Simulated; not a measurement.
**CSeS (built on the sites of a database entry of CSO): following an unstable mode**

Which phase does CSeS (built on the sites of a database entry of CSO) fall into along its unstable mode, and how much energy does it gain?

Calculated with an electronic-structure code; DFT PBEsol, scalar-relativistic, plane waves, PAW.

The structure was built from a prototype and need not be the compound's stable phase.

## 1. Set-up

The structure is trigonal, space group R3m (No. 160). The conventional cell has a = 6.659 Å, b = 6.659 Å, c = 6.901 Å, α = 90.00°, β = 90.00°, γ = 120.00°. C has 1 S at 1.55 Å and 1 Se at 1.70 Å nearest. S has 1 C at 1.55 Å nearest. Nearest to Se lie 1 C at 1.70 Å. Farther neighbours and most contacts between anions are not listed.

## 2. Response at finite wavevector

The cell comes from relaxations at this level that are not shown. Stability and thermal properties need the whole zone. Linear response on a 2×2×2 q mesh gives force constants as far as a supercell of that size would, and the tensors from the zone-centre run are typed in so that the long-range dipole term is interpolated apart.

Contents of input.yaml:

```yaml
crystal:
  lattice:
    - [3.3296575095, 1.922377031, 2.3003501208]
    - [-3.3296575095, 1.922377031, 2.3003501208]
    - [0.0, -3.8447589472, 2.3003460382]
  atoms:
    - { symbol: C, position: [0.7698437678, 0.7698437678, 0.7698437678] }
    - { symbol: S, position: [0.5445756631, 0.5445756631, 0.5445756631] }
    - { symbol: Se, position: [1.0157805691, 1.0157805691, 1.0157805691] }
kpoints:
  mp_grid: { grid: [6, 6, 6] }
hamiltonian:
  xc: pbesol
scf:
  occupations: { method: fixed }
output:
  eigenvalues: true
phonons:
  method: dfpt
  qmesh: [2, 2, 2]
  temperatures: { t_max: 1000, t_step: 50 }
  qpath:
    path:
      - [[0.0, 0.0, 0.0], [0.5, 0.0, 0.0], [0.5, -0.5, 0.5], [0.40531491, -0.59468509, 0.40531491]]
      - [[0.40531491, 0.40531491, 0.40531491], [0.0, 0.0, 0.0], [0.5, -0.5, 0.0]]
    npoints: 10
  non_analytic_term:
    high_frequency_dielectric_tensor: [[2.5847, 0.0, 0.0], [0.0, 2.5847, 0.0], [0.0, 0.0, 5.6427]]
    born_effective_charges:
      - { species: C, tensor: [[-0.4545, 0.0, 0.0], [0.0, -0.4545, 0.0], [0.0, 0.0, 4.2509]] }
      - { species: S, tensor: [[0.2188, 0.0, 0.0], [0.0, 0.2188, 0.0], [0.0, 0.0, -2.4537]] }
      - { species: Se, tensor: [[0.2357, 0.0, 0.0], [0.0, 0.2357, 0.0], [0.0, 0.0, -1.7972]] }
    source: "zone-centre run at this cell"
```

Started as:

```console
dft run input.yaml --threads 4 --pin off --max-ram 7168MiB --backend cpu --events-out ev --progress --plain --runs-dir out
```

Numbers of over 12 decimals in the logs are rounded to 6 here.

What it wrote:

```text
Warning: phonons: the dynamical matrix that this run interpolates holds no multipole term above the dipole-dipole one, and a site of this crystal is no centre of inversion, so its interpolated transverse optical and acoustic branches and sound speeds can stay off near Gamma, and the density of states and the thermodynamics with them. What a run solves at a wave vector of phonons.qpoints, Gamma apart, where the deck admits one, is free of this, and under fd what a larger phonons.supercell samples
Engine: dft, aarch64-unknown-linux-gnu
Pseudopotentials: kind: paw
Pseudopotential: C, paw, valence charge 4, recommended cutoff 420 eV (normal), C.paw
Pseudopotential: S, paw, valence charge 6, recommended cutoff 420 eV (normal), S.paw
Pseudopotential: Se, paw, valence charge 16, recommended cutoff 420 eV (normal), Se.paw
Functional definition: PBEsol
  exchange = pbesol_x
  correlation = pbesol_c
Crystal: 3 atoms, lattice volume = 88.345 Å³
Basis set: ecut = 420 eV, 1723 PW (Γ), exchange–correlation on 60×60×60 points (8 copies of the dense FFT grid, shifted against one another)
Bands: 17, of which v1, the nominal top of the filled ones, is band 13 counted from 1 (12 counted from 0)
Symmetry: 6 space group operations
k-points: 32 of 216 (time reversal used)
Non-local potential: C, projectors of the file, l = 0: 2, l = 1: 2, l = 2: 1
Non-local potential: S, projectors of the file, l = 0: 2, l = 1: 2, l = 2: 2
Non-local potential: Se, projectors of the file, l = 0: 2, l = 1: 2, l = 2: 3, l = 3: 1
PAW form: soft (Blöchl's): semilocal exchange-correlation on the pseudo side does not see the compensation charge
PAW frozen core: C, regenerated for the run's functional, and the local potential with it (the file was generated under x = pbe(κ = 0.804, μ = 0.219515), c = pbe(β = 0.066725))
PAW frozen core: S, regenerated for the run's functional, and the local potential with it (the file was generated under x = pbe(κ = 0.804, μ = 0.219515), c = pbe(β = 0.066725))
PAW frozen core: Se, regenerated for the run's functional, and the local potential with it (the file was generated under x = pbe(κ = 0.804, μ = 0.219515), c = pbe(β = 0.066725))
PAW one-centre angular grid: C, 110 points (default); XC on 64 Gauss nodes
PAW one-centre angular grid: S, 110 points (default); XC on 64 Gauss nodes
PAW one-centre angular grid: Se, 590 points (default); XC on 64 Gauss nodes
Initial density: superposition of atomic densities (neutral atoms: chi_scale 0, normalization atom), corrected by the library's trained network
Initial wavefunctions: pseudopotential atomic-orbital guess
Functional: x = pbesol(κ = 0.804, μ = 0.123457), c = pbesol(β = 0.046)
SCF iter   1: F=—  HF=-6553.984163 eV  |F-HF|=—  |Δ(HF+E_count)|=         —  Δρ=4.12e-3  dr2=2.63e-2  ethr=1.77e-3  ⟨swp⟩=5.0  Hψ=2551  notcnv=0  defer=64
preconditioner: auto → Resta (q_TF=auto, 2.225 Å⁻¹)  ε∞=3.2  [insulator: Δε(μ)=2.567 eV  Ē_g=10.564 eV  n_scr=18 (ndim 8)  ℏωp=15.8 eV  f_vac=0.131  ε∞_Penn≈3.2]
SCF iter   2: F=—  HF=-6553.978682 eV  |F-HF|=—  |Δ(HF+E_count)|=   5.48e-3  Δρ=1.84e-3  dr2=3.98e-3  ethr=1.01e-4  ⟨swp⟩=2.0  Hψ=1026  notcnv=0  defer=64
SCF iter   3: F=—  HF=-6553.978589 eV  |F-HF|=—  |Δ(HF+E_count)|=   9.22e-5  Δρ=7.94e-4  dr2=6.88e-4  ethr=1.53e-5  ⟨swp⟩=2.0  Hψ=832  notcnv=0  defer=64
SCF iter   4: F=—  HF=-6553.978999 eV  |F-HF|=—  |Δ(HF+E_count)|=   4.10e-4  Δρ=2.01e-4  dr2=7.08e-5  ethr=2.65e-6  ⟨swp⟩=2.3  Hψ=797  notcnv=0  defer=64
SCF iter   5: F=—  HF=-6553.979045 eV  |F-HF|=—  |Δ(HF+E_count)|=   4.55e-5  Δρ=7.13e-5  dr2=5.28e-6  ethr=2.72e-7  ⟨swp⟩=2.0  Hψ=760  notcnv=0  defer=58
SCF iter   6: F=—  HF=-6553.979055 eV  |F-HF|=—  |Δ(HF+E_count)|=   1.03e-5  Δρ=2.83e-5  dr2=1.44e-6  ethr=2.03e-8  ⟨swp⟩=2.1  Hψ=825  notcnv=0
SCF iter   7: F=—  HF=-6553.979056 eV  |F-HF|=—  |Δ(HF+E_count)|=   1.30e-6  Δρ=9.64e-6  dr2=1.10e-7  ethr=5.54e-9  ⟨swp⟩=2.9  Hψ=965  notcnv=0
SCF iter   8: F=—  HF=-6553.979056 eV  |F-HF|=—  |Δ(HF+E_count)|=   8.18e-8  Δρ=3.61e-6  dr2=1.87e-8  ethr=4.22e-10  ⟨swp⟩=2.2  Hψ=800  notcnv=0
SCF iter   9: F=—  HF=-6553.979057 eV  |F-HF|=—  |Δ(HF+E_count)|=   9.19e-9  Δρ=1.41e-6  dr2=2.73e-9  ethr=7.18e-11  ⟨swp⟩=2.0  Hψ=720  notcnv=0
SCF iter  10: F=—  HF=-6553.979057 eV  |F-HF|=—  |Δ(HF+E_count)|=   1.15e-9  Δρ=1.36e-7  dr2=1.79e-11  ethr=1.05e-11  ⟨swp⟩=2.0  Hψ=730  notcnv=0
SCF iter  11: F=-6553.979057 eV  HF=-6553.979057 eV  |F-HF|=0.00e0  |Δ(HF+E_count)|=  4.91e-11  Δρ=3.88e-8  dr2=1.90e-12  ethr=1.00e-12  ⟨swp⟩=7.8  Hψ=3174  notcnv=0
SCF 1 converged in 11 iterations: F = -6553.979057 eV  dr2 = 1.90e-12
  greatest PAW one-centre occupation: 1.000 electrons in one spin orbital (limit 2), on the Se atom at site 2 (counted from 0), in its partial waves of l = 2
NSCF: frozen V_eff on 32 k-points
NSCF: frozen V_eff on 68 k-points
DFPT response loops at q = (0, 0, 0) (fractional): preconditioner auto → none (the input reference at scf.mixing.eps_inf says where Resta's filter doesn't serve); β = 0.50; Broyden in place of MSR1
NSCF: frozen V_eff on 136 k-points
DFPT response loops at q = (0, 0, -0.5) (fractional): preconditioner auto → Resta (q_TF=auto, 2.225 Å⁻¹)  ε∞=4.9 (no band partly filled); β = 1.00, the filter's whole step (`scf.mixing.beta` (0.50) is not read by the response loops at its default; to damp them type it under 1.00, their step now; it binds the ground state too); Broyden in place of MSR1
NSCF: frozen V_eff on 224 k-points
DFPT response loops at q = (0, -0.5, -0.5) (fractional): mixed as the last ones told, above
NSCF: frozen V_eff on 136 k-points
DFPT response loops at q = (-0.5, -0.5, -0.5) (fractional): mixed as the last ones told, above
SCF converged after 11 iterations
Free energy (F): -6553.979057 eV
Harris-Foulkes:  -6553.979057 eV  (|F-HF|=0.00e0)
Internal energy: -6553.979057 eV  (E = F + TS)
E sigma→0 (E₀):  -6553.979057 eV
Fermi energy:    1.321326 eV
--- Per-component energies (eV) ---
  E_band       = -529.711768
  E_kinetic    = 307.385628
  E_local      = -3538.089658  (includes V_loc(G=0)·N_el)
  E_nonlocal   = -535.063458
  E_hartree    = 1634.215261
  E_xc         = -242.603502
  E_vxc        = -238.514465  (∫ρ·V_xc dr)
  E_paw        = -2547.257321  (= ΣΔE_a)
  E_vpaw       = 206.140246  (= ΣTr[D̂ρ^β])
  E_aug_tail   = -0.000581  (compensation charges beyond the density's cutoff)
  E_ewald      = -1633.656925
  E_core_change = 1.091500  (= ΣΔE_core)
  E_smearing   = -0.000000  (= −TS)
  E_closure    = 0.000000  (closes the sum)
  Σ components = -6553.979057   (vs F -6553.979057, Δ=0.00e0)
--- Band table (eV; the first three rows and the last of 32) ---
  k-point 0: bands = [... 9 lower, -1.5392, -1.5392, 0.3450, 0.3450, 4.1786, 4.1786, 5.8255, 7.1170]
  k-point 1: bands = [... 9 lower, -1.7454, -1.5570, 0.4079, 0.4486, 4.1141, 4.2526, 6.3070, 7.3615]
  k-point 2: bands = [... 9 lower, -2.0320, -1.5886, 0.3948, 0.6688, 3.9566, 4.5905, 7.3294, 7.9227]
  k-point 31: bands = [... 9 lower, -2.4134, -2.4134, 0.2639, 0.2639, 5.0705, 5.0705, 7.1519, 8.7905]
--- Phonons (Γ-DFPT): 6 representative perturbations + reference (Σ response iterations 20) ---
  ASR residual: 6.269e-5 → 0.000e0 eV/Å²; symmetrization residual: 1.439e-6 eV/Å²
  ASR residual per site (eV/Å²): 6.27e-5 3.63e-5 2.85e-5
  Γ frequencies (cm⁻¹): 0.00 0.00 0.00 43.14 43.14 333.74 333.74 513.00 1408.52
--- Phonons (arbitrary-q DFPT): 4 irreducible q on the 2×2×2 mesh ---
  q = [0.0000, 0.0000, 0.0000] (star 1, of the zone-centre solve; hermiticity 3.80e-8, symmetrization 1.92e-9): -0.00 -0.00 -0.00 43.14 43.14 333.74 333.74 513.00 1408.52
  q = [0.0000, 0.0000, -0.5000] (star 3, 9 solved perturbations on 68 of 216 k-point pairs; hermiticity 3.43e-8, symmetrization 9.42e-13): 0.41 24.37 29.98 42.66 48.84 328.74 330.13 511.51 1445.88
  q = [0.0000, -0.5000, -0.5000] (star 3, 6 solved perturbations on 112 of 216 k-point pairs; hermiticity 3.78e-8, symmetrization 1.48e-9): -25.88 -2.35 27.44 38.73 51.47 335.34 338.80 512.21 1444.59
  q = [-0.5000, -0.5000, -0.5000] (star 1, 6 solved perturbations on 68 of 216 k-point pairs; hermiticity 1.14e-7, symmetrization 1.45e-9): 2.23 2.23 24.99 47.64 47.64 329.17 329.17 510.32 1428.53
  sum rule: each row above includes the acoustic sum rule's correction from the zone centre's row sums; it moved no ω² by more than (1.19 cm⁻¹)²
  mesh force constants: q→R imaginary residual 0.00e0; ASR residual 6.269e-5 → 0.000e0 eV/Å²; symmetrization residual 5.684e-14 eV/Å²
  interpolated dispersion: 53 rows × 9 modes
  density of states and harmonic sums: on the 14×14×14 q-mesh, interpolated from the force constants of a 2×2×2 supercell (with the dipole–dipole term of supplied tensors)
  largest difference from the sums on the solved wave vectors: F 1.71e-1 eV, S 1.84e-4 and C_V 1.31e-5 eV/K
  zero-point energy: 0.170214 eV/cell   skipped modes (ω ≤ 0): 374, of them read as no rigid motion or as one in doubt: 371 (1.275e0 modes/cell left out, lowest -25.88 cm⁻¹)   left out of the sums: 1.42e-1 of the cell's modes: C_V's classical limit lies that fraction below 3 k_B per atom; for a crystal, a wire or a layer, F and S can be off by more, and a phonons.interpolated_qmesh denser along its periods is the remedy for the sampling
```

Wall time 73 s (4 threads of Arm Neoverse V1, shared host); peak memory 0.66 GiB.

The column dr2 measures how far the density is from self-consistency, as an energy; F and HF (Harris–Foulkes) agree once it is small.

Numbers from this step:

```yaml
gap_on_the_k_mesh: 2.540 eV
volume_per_atom: 29.45 Å³
sum_rule_residual_before_enforcement: 6.27e-5 eV/Å²
lowest_frequency_on_the_path: -25.88 cm⁻¹
point_group: 3m
highest_frequency_on_the_path_or_at_a_solved_wavevector: 1468 cm⁻¹
highest_optical_mode_at_the_zone_centre_no_lo_to_term: 1409 cm⁻¹
lowest_optical_zone_centre_mode: 43.14 cm⁻¹
lowest_mode_on_the_q_mesh_acoustic_modes_at_gamma_apart: -25.88 cm⁻¹
```

Frequencies (cm⁻¹) solved at each irreducible wavevector; negative means imaginary. Frequencies by wavevector, by row:

```
q in reciprocal lattice units  star  mode 1  mode 2  mode 3  mode 4  mode 5  mode 6  mode 7  mode 8  mode 9
                        0 0 0     1       0       0       0    43.1    43.1   333.7   333.7     513    1408
                     0 0 -0.5     3     0.4    24.4      30    42.7    48.8   328.7   330.1   511.5    1446
                  0 -0.5 -0.5     3   -25.9    -2.4    27.4    38.7    51.5   335.3   338.8   512.2    1445
               -0.5 -0.5 -0.5     1     2.2     2.2      25    47.6    47.6   329.2   329.2   510.3    1428
```

Interpolated from a 2×2×2 q mesh, rough between the solved points, with the LO-TO term (at Γ the limit along the path; where Γ stands inside the path, tables give the limit on arrival). The phonon branches at the labelled points (cm⁻¹):

```
     point  branch 1  branch 2  branch 3  branch 4  branch 5  branch 6  branch 7  branch 8  branch 9
         Γ         0         0         0        43        43       334       336       513      1445
   halfway         1        15        21        44        46       332       332       512      1445
         L         0        24        30        43        49       329       330       512      1446
   halfway        -8        15        32        43        49       329       330       511      1436
         T         2         2        25        48        48       329       329       510      1428
   halfway        -9        -9        23        48        48       331       331       510      1431
        P0       -16       -16        17        48        48       334       334       511      1438
jump to P2       -16       -16        17        48        48       334       334       511      1438
   halfway        -7        -7        35        49        49       330       330       513      1455
         Γ         0         0         0        43        43       334       334       513      1468
   halfway       -16        -4        24        39        46       335       339       513      1427
         F       -26        -2        27        39        52       335       339       512      1445
```

The phonon branches as a text plot (rows in cm⁻¹; labels by their first letter):

```
   1437 |********************************************************
   1375 |
   1312 |
   1250 |
   1188 |
   1126 |
   1063 |
   1001 |
    939 |
    877 |
    814 |
    752 |
    690 |
    628 |
    565 |
    503 |********************************************************
    441 |
    379 |
    316 |********************************************************
    254 |
    192 |
    130 |
     67 |********************************************************
      5 |********************************************************
         Γ         L            T  P|P             Γ            F
```

Symmetry leaves 4 wavevectors to solve. The lowest mode among them, the acoustic zeros apart, lies at q = (0, -0.5, -0.5) and is imaginary, 25.9i cm⁻¹, so the energy falls along it.

## 3. The mode frozen in, largest atomic shift 0 Å

The mode followed lies at q = (0, -0.5, -0.5) with frequency 25.9i cm⁻¹, the softest among the wavevectors solved. At small amplitude the distorted cell has space group no. 7 by a symmetry search on the positions. The undistorted cell that holds it gives the zero of energy on the same k mesh.

System of this step: CSeS (built on the sites of a database entry of CSO). Symmetry: R3m, No. 160, trigonal system. Conventional cell: a = 6.659 Å, b = 6.659 Å, c = 6.901 Å, α = 90.00°, β = 90.00°, γ = 120.00°. Nearest to C lie 1 S at 1.55 Å and 1 Se at 1.70 Å. Nearest to S lie 1 C at 1.55 Å. Nearest to Se lie 1 C at 1.70 Å. Farther neighbours and most contacts between anions are not listed.

Contents of input.yaml:

```yaml
crystal:
  lattice:
    - [-3.3296575095, -1.922377031, -2.3003501208]
    - [3.3296575095, 1.9223819162, -4.600696159]
    - [3.3296575095, -5.7671359782, -4.0825e-06]
  atoms:
    - { symbol: C, position: [0.2301562322, 0.7301562322, 0.5] }
    - { symbol: C, position: [0.2301562322, 0.2301562322, 1.0] }
    - { symbol: S, position: [0.4554243369, 0.9554243369, 0.5] }
    - { symbol: S, position: [0.4554243369, 0.4554243369, 1.0] }
    - { symbol: Se, position: [0.9842194309, 0.4842194309, 0.5] }
    - { symbol: Se, position: [0.9842194309, 0.9842194309, 1.0] }
kpoints:
  mp_grid: { grid: [6, 4, 4] }
hamiltonian:
  xc: pbesol
scf:
  occupations: { method: gaussian, width: 0.02 }
output:
  forces: true
  stress: true
  eigenvalues: true
```

What it wrote:

```text
[...]
Crystal: 6 atoms, lattice volume = 176.691 Å³
Basis set: ecut = 420 eV, 3433 PW (Γ), exchange–correlation on 60×90×90 points (8 copies of the dense FFT grid, shifted against one another)
Bands: 32, of which v1, the nominal top of the filled ones, is band 26 counted from 1 (25 counted from 0)
Symmetry: 4 space group operations
[...]
k-points: 42 of 96 (time reversal used)
[...]
k-point 0: bands = [... 22 lower, 0.3450, 0.3451, 0.4878, 1.3214, 4.0401, 4.1387, 4.1787, 4.1787, ... 1 higher]
  k-point 1: bands = [... 22 lower, 0.3691, 0.4554, 0.4749, 1.1555, 4.0154, 4.0163, 4.1847, 4.1931, ... 1 higher]
  k-point 2: bands = [... 22 lower, 0.4041, 0.4041, 0.7995, 0.7995, 3.9571, 3.9571, 4.2155, 4.2155, ... 1 higher]
  k-point 41: bands = [... 22 lower, 0.4877, 0.4877, 1.3214, 1.3214, 4.0401, 4.0401, 4.1387, 4.1387, ... 1 higher]
[key lines of the parts left out:]
SCF converged after 8 iterations
Free energy (F): -13107.957941 eV
Fermi energy:    2.585861 eV
P = ⅓ Tr σ = -0.0000 GPa (-0.000 kbar)
```

The job ended after 5.7 s (4 threads; peak memory 0.51 GiB; 22 s of CPU time).

This step gave:

```
pressure                         : -1.47e-5 GPa
gap on the k-mesh                : 2.529 eV
energy from the undistorted cell : 0 meV/atom
```

At this level the gap is 2.53 eV on the k-mesh of the self-consistent run, which can miss the band edges.

## 4. The mode frozen in, largest atomic shift 0.14 Å

The atoms are moved along the unstable eigenvector, the largest shift by 0.14 Å, with the cell fixed.

Contents of input.yaml:

```yaml
crystal:
  lattice:
    - [-3.3296575095, -1.922377031, -2.3003501208]
    - [3.3296575095, 1.9223819162, -4.600696159]
    - [3.3296575095, -5.7671359782, -4.0825e-06]
  atoms:
    - { symbol: C, position: [0.2301562322, 0.7301562322, 0.4972691478] }
    - { symbol: C, position: [0.2301562322, 0.2301562322, 1.0027308522] }
    - { symbol: S, position: [0.4554243369, 0.9554243369, 0.4789768167] }
    - { symbol: S, position: [0.4554243369, 0.4554243369, 1.0210231833] }
    - { symbol: Se, position: [0.9842194309, 0.4842194309, 0.5168004655] }
    - { symbol: Se, position: [0.9842194309, 0.9842194309, 0.9831995345] }
kpoints:
  mp_grid: { grid: [6, 4, 4] }
hamiltonian:
  xc: pbesol
scf:
  occupations: { method: gaussian, width: 0.02 }
output:
  forces: true
  stress: true
  eigenvalues: true
  write_density: true
  write_potential: true
  elf: true
  volumetric_format: npy
```

What it wrote:

```text
[...]
Crystal: 6 atoms, lattice volume = 176.691 Å³
Basis set: ecut = 420 eV, 3433 PW (Γ), exchange–correlation on 60×90×90 points (8 copies of the dense FFT grid, shifted against one another)
Bands: 32, of which v1, the nominal top of the filled ones, is band 26 counted from 1 (25 counted from 0)
Symmetry: 2 space group operations
[...]
k-points: 42 of 96 (time reversal used)
[...]
k-point 0: bands = [... 22 lower, 0.3125, 0.3556, 0.5067, 1.2963, 4.0577, 4.0959, 4.1564, 4.2111, ... 2 higher]
  k-point 1: bands = [... 22 lower, 0.3790, 0.4080, 0.5087, 1.1323, 4.0132, 4.0305, 4.1708, 4.1833, ... 2 higher]
  k-point 2: bands = [... 22 lower, 0.4000, 0.4174, 0.7446, 0.8203, 3.9615, 3.9666, 4.1947, 4.2127, ... 2 higher]
  k-point 41: bands = [... 22 lower, 0.4826, 0.4826, 1.2993, 1.2993, 4.0186, 4.0186, 4.1649, 4.1649, ... 2 higher]
[key lines of the parts left out:]
SCF converged after 8 iterations
Free energy (F): -13107.959648 eV
Fermi energy:    2.552338 eV
P = ⅓ Tr σ = -0.4265 GPa (-4.265 kbar)
```

It took 7.7 s on 4 threads; peak memory 0.55 GiB.

This step gave:

* pressure: -0.4265 GPa
* gap on the k-mesh: 2.506 eV
* energy from the undistorted cell: -0.285 meV/atom

The energy, extrapolated to zero smearing, is -0.28 meV/atom against the undistorted cell.

The run ends at a pressure of -0.43 GPa, with forces up to 0.24 eV/Å.

## 5. Energy along the mode, all amplitudes (two of the runs are shown above)

An imaginary frequency means negative curvature, so the energy should fall and then rise again as anharmonic terms take over.

This step gave:

```yaml
depth_at_the_lowest_point_sampled: 0.285 meV/atom
largest_atomic_shift_at_that_point: 0.14 Å
```

Table of energy from the parent by largest atomic shift:

```
largest atomic shift (Å)  energy from the parent (meV/atom)
                   0.000                                  0
                   0.040                             -0.052
                   0.080                             -0.177
                   0.140                             -0.285
                   0.220                              0.647
                   0.320                               6.47
```

Displacement at unit largest shift by atom:

```
atom   x (Å)   y (Å)  z (Å)   size
  C1  -0.065   0.112  0.000  0.129
  C2   0.065  -0.112  0.000  0.129
  S3  -0.500   0.866  0.000  1.000
  S4   0.500  -0.866  0.000  1.000
 Se5   0.400  -0.692  0.000  0.799
 Se6  -0.400   0.692  0.000  0.799
```

The lowest of the steps tried is at 0.14 Å, 0.285 meV/atom below the parent; the bottom of the well need not coincide with a step.

[end of part 1 of 4]

[Logs are printed without paths, hosts, clocks, repeated set-up lines and the standing remarks that a program may print on its own settings, such as how far it seeks lower states.]

[Hosts, paths, dates, database ids (printed as entryN), source tags and the programs' standing remarks are cut or masked in the printed files.]
